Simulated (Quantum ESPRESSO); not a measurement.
# ordered Ga(1-x)Al(x)As in the cubic cell: a series in the share x of Al, part 3 of 6

What law, if any, do the results for ordered Ga(1-x)Al(x)As in the cubic cell follow against the share x of Al?

Quantum ESPRESSO 7.5; plane-wave DFT, LDA, GBRV ultrasoft pseudopotentials.

So far. Step 2 (Variable-cell relaxation, 0):  The last row is no step: it is a fresh SCF in the final cell with a new plane-wave basis, +3 meV from the row before.

## Step 4: Complex band structure, 0

Level of this step: complex band structure by pwcond; plane-wave DFT, LDA, GBRV ultrasoft pseudopotentials (Quantum ESPRESSO).

pwcond with ikind = 0 solves for the decaying states at each energy.

Contents of m0.cbs.in:

```
&inputcond
  outdir = './out'
  prefixl = 'm0.scf'
  band_file = 'm0.cbs'
  ikind = 0
  ewind = 4.0
  epsproj = 1e-05
  nz1 = 7
  energy0 = 3.5
  denergy = -0.1
/
3
  0.00000000 0.00000000 1.00000000
  0.50000000 0.00000000 1.00000000
  0.50000000 0.50000000 1.00000000
46
```

Started as:

```console
OMP_NUM_THREADS=1 mpirun -n 4 pwcond.x -in m0.cbs.in > m0.cbs.out
```

Log:

```text
[banner, memory and clock lines left out]
Program PWCOND v.7.5 starts

          URL

     ./out/m0.scf.save/

     IMPORTANT: XC functional enforced from input :
     Exchange-correlation= PZ
                           (   1   1   0   0   0   0   0)
     Any further DFT definition will be discarded
     Please, verify this is what you really want

     Reading collected, re-writing distributed wavefunctions

===== INPUT FILE containing the left lead =====

     GEOMETRY:

     lattice parameter (alat)  =      10.5986  a.u.
     the volume                =    1190.5301 (a.u.)^3
     the cross section         =     112.3294 (a.u.)^2
     l of the unit cell        =       1.0000 (alat)
     number of atoms/cell      =            8
     number of atomic types    =            2

     crystal axes: (cart. coord. in units of alat)
               a(1) = (  1.0000  0.0000  0.0000 )
               a(2) = (  0.0000  1.0000  0.0000 )
               a(3) = (  0.0000  0.0000  1.0000 )

   Cartesian axes

     site n.     atom                  positions (alat units)
          1        Ga     tau(  1)=(  0.0000  0.0000  1.0000  )
          2        Ga     tau(  2)=(  0.5000  0.5000  1.0000  )
          3        Ga     tau(  3)=(  0.5000  0.0000  0.5000  )
          4        Ga     tau(  4)=(  0.0000  0.5000  0.5000  )
          5        As     tau(  5)=(  0.2500  0.2500  0.2500  )
          6        As     tau(  6)=(  0.7500  0.7500  0.2500  )
          7        As     tau(  7)=(  0.7500  0.2500  0.7500  )
          8        As     tau(  8)=(  0.2500  0.7500  0.7500  )

     nr1s                      =           45
     nr2s                      =           45
     nr3s                      =           45
     nr1sx                     =           45
     nr2sx                     =           45
     nr3sx                     =           45
     nr1                       =           48
     nr2                       =           48
     nr3                       =           48
     nr1x                      =           48
     nr2x                      =           48
     nr3x                      =           48

 _______________________________
  Radii of nonlocal spheres:

     type       ibeta     ang. mom.          radius (alat units)
       Ga         1         0                    0.1719
       Ga         2         0                    0.1719
       Ga         3         1                    0.1719
       Ga         4         1                    0.1719
       Ga         5         2                    0.1719
       Ga         6         2                    0.1719
       As         1         0                    0.1818
       As         2         0                    0.1818
       As         3         1                    0.1818
       As         4         1                    0.1818
       As         5         2                    0.1818
       As         6         2                    0.1818
----- General information -----

----- Complex band structure calculation -----

     nrx                       =           45
     nry                       =           45
     nz1                       =            7

     energy0               =         3.5E+00
     denergy               =        -1.0E-01
     nenergy               =         46
     ecut2d                =         4.0E+01
     ewind                 =         4.0E+00
     epsproj               =         1.0E-05

     number of k_|| points=    3
                       cryst. coord.
        k(    1) = (   0.0000000   0.0000000), wk =   0.3333333
        k(    2) = (   0.5000000   0.0000000), wk =   0.3333333
        k(    3) = (   0.5000000   0.5000000), wk =   0.3333333
----- Information about left lead -----

     nocros                   =           36
     noins                    =          108
     norb                     =          180
     norbf                    =          180
     nrz                      =           45

      iorb      type   ibeta   ang. mom.   m       position (alat)
        1        1       1        0        1   taunew(   1)=(  0.0000  0.0000  0.0000)
        2        1       2        0        1   taunew(   2)=(  0.0000  0.0000  0.0000)
        3        1       3        1        1   taunew(   3)=(  0.0000  0.0000  0.0000)
        4        1       3        1        2   taunew(   4)=(  0.0000  0.0000  0.0000)
        5        1       3        1        3   taunew(   5)=(  0.0000  0.0000  0.0000)
        6        1       4        1        1   taunew(   6)=(  0.0000  0.0000  0.0000)
        7        1       4        1        2   taunew(   7)=(  0.0000  0.0000  0.0000)
        8        1       4        1        3   taunew(   8)=(  0.0000  0.0000  0.0000)
        9        1       5        2        1   taunew(   9)=(  0.0000  0.0000  0.0000)
       10        1       5        2        2   taunew(  10)=(  0.0000  0.0000  0.0000)
       11        1       5        2        3   taunew(  11)=(  0.0000  0.0000  0.0000)
       12        1       5        2        4   taunew(  12)=(  0.0000  0.0000  0.0000)
       13        1       5        2        5   taunew(  13)=(  0.0000  0.0000  0.0000)
       14        1       6        2        1   taunew(  14)=(  0.0000  0.0000  0.0000)
       15        1       6        2        2   taunew(  15)=(  0.0000  0.0000  0.0000)
       16        1       6        2        3   taunew(  16)=(  0.0000  0.0000  0.0000)
       17        1       6        2        4   taunew(  17)=(  0.0000  0.0000  0.0000)
       18        1       6        2        5   taunew(  18)=(  0.0000  0.0000  0.0000)
       19        1       1        0        1   taunew(  19)=(  0.5000  0.5000  0.0000)
       20        1       2        0        1   taunew(  20)=(  0.5000  0.5000  0.0000)
       21        1       3        1        1   taunew(  21)=(  0.5000  0.5000  0.0000)
       22        1       3        1        2   taunew(  22)=(  0.5000  0.5000  0.0000)
       23        1       3        1        3   taunew(  23)=(  0.5000  0.5000  0.0000)
       24        1       4        1        1   taunew(  24)=(  0.5000  0.5000  0.0000)
       25        1       4        1        2   taunew(  25)=(  0.5000  0.5000  0.0000)
       26        1       4        1        3   taunew(  26)=(  0.5000  0.5000  0.0000)
       27        1       5        2        1   taunew(  27)=(  0.5000  0.5000  0.0000)
       28        1       5        2        2   taunew(  28)=(  0.5000  0.5000  0.0000)
       29        1       5        2        3   taunew(  29)=(  0.5000  0.5000  0.0000)
       30        1       5        2        4   taunew(  30)=(  0.5000  0.5000  0.0000)
       31        1       5        2        5   taunew(  31)=(  0.5000  0.5000  0.0000)
[...]
167        1       3        1        3   taunew( 167)=(  0.5000  0.5000  1.0000)
      168        1       4        1        1   taunew( 168)=(  0.5000  0.5000  1.0000)
      169        1       4        1        2   taunew( 169)=(  0.5000  0.5000  1.0000)
      170        1       4        1        3   taunew( 170)=(  0.5000  0.5000  1.0000)
      171        1       5        2        1   taunew( 171)=(  0.5000  0.5000  1.0000)
      172        1       5        2        2   taunew( 172)=(  0.5000  0.5000  1.0000)
      173        1       5        2        3   taunew( 173)=(  0.5000  0.5000  1.0000)
      174        1       5        2        4   taunew( 174)=(  0.5000  0.5000  1.0000)
      175        1       5        2        5   taunew( 175)=(  0.5000  0.5000  1.0000)
      176        1       6        2        1   taunew( 176)=(  0.5000  0.5000  1.0000)
      177        1       6        2        2   taunew( 177)=(  0.5000  0.5000  1.0000)
      178        1       6        2        3   taunew( 178)=(  0.5000  0.5000  1.0000)
      179        1       6        2        4   taunew( 179)=(  0.5000  0.5000  1.0000)
      180        1       6        2        5   taunew( 180)=(  0.5000  0.5000  1.0000)
 ngper, shell number =          357          49
 ngper, n2d =          357         337
---  E-Ef =    3.5000000  k =    0.0000000   0.0000000
---  ie =          1  ik =          1
 Nchannels of the left tip =           37
 Right moving states:
   k1(2pi/a)   k2(2pi/a)   E-Ef (eV)
  -0.1115882  -0.0000000   3.5000000
   0.3440873   0.0000000   3.5000000
   0.3440889  -0.0000000   3.5000000
  -0.3486297  -0.0000000   3.5000000
   0.3668015   0.0000000   3.5000000
   0.3668087   0.0000000   3.5000000
   0.3938601   0.0000000   3.5000000
   0.4903602  -0.0000000   3.5000000
  -0.4983683  -0.0000000   3.5000000
  -0.4983683  -0.0000000   3.5000000
  -0.4983683  -0.0000000   3.5000000
  -0.4983683  -0.0000000   3.5000000
  -0.4983683  -0.0000000   3.5000000
  -0.4983683  -0.0000000   3.5000000
  -0.4983683  -0.0000000   3.5000000
  -0.4983683  -0.0000000   3.5000000
  -0.4983683  -0.0000000   3.5000000
  -0.4983683  -0.0000000   3.5000000
  -0.4983683  -0.0000000   3.5000000
  -0.4983683  -0.0000000   3.5000000
  -0.4983683  -0.0000000   3.5000000
  -0.4983683  -0.0000000   3.5000000
  -0.4983683  -0.0000000   3.5000000
  -0.4983683  -0.0000000   3.5000000
  -0.4983683  -0.0000000   3.5000000
  -0.4983683  -0.0000000   3.5000000
  -0.4983683  -0.0000000   3.5000000
  -0.4983683  -0.0000000   3.5000000
  -0.4983683  -0.0000000   3.5000000
  -0.4983683  -0.0000000   3.5000000
  -0.4983683  -0.0000000   3.5000000
  -0.4983683  -0.0000000   3.5000000
  -0.4983683  -0.0000000   3.5000000
  -0.4983683   0.0000000   3.5000000
  -0.4983683   0.0000000   3.5000000
  -0.4983683   0.0000000   3.5000000
  -0.4983683   0.0000000   3.5000000
 Left moving states:
   k1(2pi/a)   k2(2pi/a)   E-Ef (eV)
   0.1115882  -0.0000000   3.5000000
  -0.3440873   0.0000000   3.5000000
  -0.3440889  -0.0000000   3.5000000
   0.3486297  -0.0000000   3.5000000
  -0.3668015   0.0000000   3.5000000
  -0.3668087   0.0000000   3.5000000
  -0.3938601   0.0000000   3.5000000
  -0.4903602   0.0000000   3.5000000
   0.4983683  -0.0000000   3.5000000
   0.4983683  -0.0000000   3.5000000
   0.4983683  -0.0000000   3.5000000
   0.4983683  -0.0000000   3.5000000
   0.4983683  -0.0000000   3.5000000
   0.4983683  -0.0000000   3.5000000
   0.4983683  -0.0000000   3.5000000
   0.4983683  -0.0000000   3.5000000
   0.4983683  -0.0000000   3.5000000
   0.4983683  -0.0000000   3.5000000
   0.4983683  -0.0000000   3.5000000
   0.4983683  -0.0000000   3.5000000
   0.4983683  -0.0000000   3.5000000
   0.4983683  -0.0000000   3.5000000
   0.4983683  -0.0000000   3.5000000
   0.4983683  -0.0000000   3.5000000
   0.4983683  -0.0000000   3.5000000
   0.4983683  -0.0000000   3.5000000
   0.4983683  -0.0000000   3.5000000
   0.4983683  -0.0000000   3.5000000
   0.4983683  -0.0000000   3.5000000
   0.4983683  -0.0000000   3.5000000
   0.4983683  -0.0000000   3.5000000
   0.4983683  -0.0000000   3.5000000
   0.4983683  -0.0000000   3.5000000
   0.4983683  -0.0000000   3.5000000
   0.4983683  -0.0000000   3.5000000
   0.4983683  -0.0000000   3.5000000
   0.4983683  -0.0000000   3.5000000

---  E-Ef =    3.4000000  k =    0.0000000   0.0000000
---  ie =          2  ik =          1
 Nchannels of the left tip =           37
 Right moving states:
   k1(2pi/a)   k2(2pi/a)   E-Ef (eV)
  -0.1415986  -0.0000000   3.4000000
   0.3332040   0.0000000   3.4000000
   0.3332065  -0.0000000   3.4000000
   0.3566604   0.0000000   3.4000000
   0.3566814   0.0000000   3.4000000
  -0.3648964  -0.0000000   3.4000000
   0.3863371   0.0000000   3.4000000
   0.4833273  -0.0000000   3.4000000
   0.4946521  -0.0000000   3.4000000
   0.4946521   0.0000000   3.4000000
   0.4946521   0.0000000   3.4000000
   0.4946521   0.0000000   3.4000000
   0.4946521   0.0000000   3.4000000
   0.4946521   0.0000000   3.4000000
   0.4946521   0.0000000   3.4000000
   0.4946521   0.0000000   3.4000000
   0.4946521   0.0000000   3.4000000
   0.4946521   0.0000000   3.4000000
   0.4946521   0.0000000   3.4000000
   0.4946521   0.0000000   3.4000000
   0.4946521   0.0000000   3.4000000
   0.4946521   0.0000000   3.4000000
   0.4946521   0.0000000   3.4000000
   0.4946521   0.0000000   3.4000000
   0.4946521   0.0000000   3.4000000
   0.4946521   0.0000000   3.4000000
   0.4946521   0.0000000   3.4000000
   0.4946521   0.0000000   3.4000000
   0.4946521   0.0000000   3.4000000
   0.4946521   0.0000000   3.4000000
   0.4946521   0.0000000   3.4000000
   0.4946521   0.0000000   3.4000000
   0.4946521   0.0000000   3.4000000
   0.4946521   0.0000000   3.4000000
   0.4946521   0.0000000   3.4000000
   0.4946521   0.0000000   3.4000000
   0.4946521  -0.0000000   3.4000000
 Left moving states:
   k1(2pi/a)   k2(2pi/a)   E-Ef (eV)
   0.1415986  -0.0000000   3.4000000
  -0.3332040   0.0000000   3.4000000
  -0.3332065  -0.0000000   3.4000000
  -0.3566604   0.0000000   3.4000000
  -0.3566814   0.0000000   3.4000000
   0.3648964  -0.0000000   3.4000000
  -0.3863371   0.0000000   3.4000000
  -0.4833273   0.0000000   3.4000000
  -0.4946521   0.0000000   3.4000000
  -0.4946521   0.0000000   3.4000000
  -0.4946521   0.0000000   3.4000000
  -0.4946521  -0.0000000   3.4000000
  -0.4946521  -0.0000000   3.4000000
  -0.4946521  -0.0000000   3.4000000
  -0.4946521  -0.0000000   3.4000000
  -0.4946521  -0.0000000   3.4000000
  -0.4946521  -0.0000000   3.4000000
  -0.4946521  -0.0000000   3.4000000
  -0.4946521  -0.0000000   3.4000000
  -0.4946521  -0.0000000   3.4000000
  -0.4946521  -0.0000000   3.4000000
  -0.4946521  -0.0000000   3.4000000
  -0.4946521  -0.0000000   3.4000000
  -0.4946521  -0.0000000   3.4000000
  -0.4946521  -0.0000000   3.4000000
  -0.4946521  -0.0000000   3.4000000
  -0.4946521  -0.0000000   3.4000000
  -0.4946521  -0.0000000   3.4000000
  -0.4946521  -0.0000000   3.4000000
  -0.4946521  -0.0000000   3.4000000
  -0.4946521  -0.0000000   3.4000000
  -0.4946521  -0.0000000   3.4000000
  -0.4946521  -0.0000000   3.4000000
  -0.4946521  -0.0000000   3.4000000
  -0.4946521  -0.0000000   3.4000000
  -0.4946521  -0.0000000   3.4000000
  -0.4946521  -0.0000000   3.4000000
[... further energies and points left out ...]
---  E-Ef =   -0.9000000  k =    0.5000000   0.5000000
---  ie =         45  ik =          3
 Nchannels of the left tip =            0
 Right moving states:
   k1(2pi/a)   k2(2pi/a)   E-Ef (eV)
 Left moving states:
   k1(2pi/a)   k2(2pi/a)   E-Ef (eV)

---  E-Ef =   -1.0000000  k =    0.5000000   0.5000000
---  ie =         46  ik =          3
 Nchannels of the left tip =            0
 Right moving states:
   k1(2pi/a)   k2(2pi/a)   E-Ef (eV)
 Left moving states:
   k1(2pi/a)   k2(2pi/a)   E-Ef (eV)

Note: The following floating-point exceptions are signalling: IEEE_INVALID_FLAG IEEE_UNDERFLOW_FLAG
Note: The following floating-point exceptions are signalling: IEEE_INVALID_FLAG IEEE_UNDERFLOW_FLAG
Note: The following floating-point exceptions are signalling: IEEE_INVALID_FLAG IEEE_UNDERFLOW_FLAG
Note: The following floating-point exceptions are signalling: IEEE_INVALID_FLAG IEEE_UNDERFLOW_FLAG
```

Elapsed: 28 min, on 4 MPI ranks of Arm Neoverse V2, shared host; peak memory 0.73 GiB.

The run finished, but its numbers are not taken as the system's. The fault: open channels inside the gap, a failure of the reduced basis.

(Part 3 of 6 ends here.)

[Logs are printed without paths, hosts, clocks, repeated set-up lines and the standing remarks that a program may print on its own settings, such as how far it seeks lower states.]

[Hosts, paths, dates, database ids (printed as entryN), source tags and the programs' standing remarks are cut or masked in the printed files.]

[Maps of the electrostatic potential energy from the unnamed code leave out the sawtooth potential of an applied field or a dipole correction, so their vacuum need not be flat; planar profiles and work functions include it.]
